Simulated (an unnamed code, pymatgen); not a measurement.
# Powder indexing, worked

The list is the powder pattern of one crystalline phase, taken with Mo Kα (mean) X-rays, λ = 0.71073 Å. Its formula is Se4GaTi2. Its calculated density is 4.82 g/cm³.

The pattern is calculated, not measured: kinematic powder X-ray diffraction, neutral independent atoms without anomalous dispersion, Lorentz-polarisation factor of an unpolarised beam without monochromator (pymatgen; no thermal factor). Listed are lines of intensity 0.1 or more between 2° and 25°, the first 20.

| 2θ (°) | I |
| --- | --- |
| 5.483 | 53.4 |
| 7.098 | 11.2 |
| 7.116 | 9.4 |
| 10.510 | 5.2 |
| 10.546 | 4.0 |
| 10.978 | 8.0 |
| 11.695 | 7.0 |
| 13.133 | 0.1 |
| 14.048 | 5.5 |
| 14.224 | 24.7 |
| 14.232 | 65.7 |
| 14.250 | 50.7 |
| 14.260 | 32.5 |
| 15.212 | 1.9 |
| 15.254 | 1.5 |
| 16.499 | 12.3 |
| 17.119 | 51.1 |
| 17.133 | 12.3 |
| 17.163 | 100.0 |
| 17.179 | 6.5 |

Find the lattice, the cell and the symmetry.

A cell with monoclinic axes accounts for every line: 1/d² = h²a*² + k²b*² + l²c*² + 2hl a*c* cos β*. Least squares over the listed lines gives a*² = 0.004529, b*² = 0.077661, c*² = 0.030346 and 2a*c* cos β* = 0.008981 Å⁻².

```
2θ (°)  1/d² obs     hkl  1/d² calc
 5.483   0.01812     200    0.01811
 7.098   0.03034     001    0.03035
 7.116   0.03050  2 0 -1    0.03050
10.510   0.06643     201    0.06642
10.546   0.06688  4 0 -1    0.06688
10.978   0.07245     400    0.07246
11.695   0.08219     110    0.08219
13.133   0.10355  1 1 -1    0.10355
14.048   0.11841     310    0.11842
14.224   0.12138     002    0.12138
14.232   0.12152     111    0.12152
14.250   0.12182  3 1 -1    0.12182
14.260   0.12199  4 0 -2    0.12199
15.212   0.13873     401    0.13872
15.254   0.13949  6 0 -1    0.13949
16.499   0.16303     600    0.16303
17.119   0.17542     202    0.17542
17.133   0.17570     311    0.17571
17.163   0.17631  5 1 -1    0.17632
17.179   0.17664  6 0 -2    0.17664
```

Cell: a = 16.0871 Å, b = 3.5884 Å, c = 6.2145 Å, β = 112.52°; volume 331.4 Å³. Other choices of a and c in the same plane describe the same lattice.

All indices obey h+k=2n, so the lattice is C-centred (C). The space group sets no further condition on zones or rows. Absences alone leave C2, Cm and C2/m; intensities must choose among them.

Z = ρV/(1.6605 M) = 4.82 × 331.4/(1.6605 × 481.30) = 2.00, so Z = 2.

The pattern was computed from this structure, Se₄GaTi₂, C2/m (no. 12):

```
site   atom       x    y       z  occupancy
  4i     Se  0.8513  1/2  0.6849          1
  4i     Se  0.6454  1/2  0.8142          1
  2a  Ga/Ti       0    0       0  0.92/0.08
  4i  Ti/Ga  0.7529  1/2  0.2470  0.96/0.04
```

A made-up structure: cell and coordinates come from a r2SCAN relaxation of a made-up starting structure. For this simulation it was changed by hand, without relaxation: 0.08 of the Ga on site 3 is exchanged with Ti of site 4.

Measured cost of the runs behind these results (Ti2GaSe4), all on 4 threads of Arm Neoverse V2, shared host:

| program | run | level | atoms | k-mesh | cutoff | wall time |
| --- | --- | --- | --- | --- | --- | --- |
| pymatgen | X-ray powder pattern | – | – | – | – | 1.1 s |
| unnamed code | cell relaxation | r2SCAN | 7 | 8×8×5 | 500 eV | 7.3 min |

[Logs are printed without paths, hosts, clocks, repeated set-up lines and the standing remarks that a program may print on its own settings, such as how far it seeks lower states.]

[A formula made up here can match a known compound.]
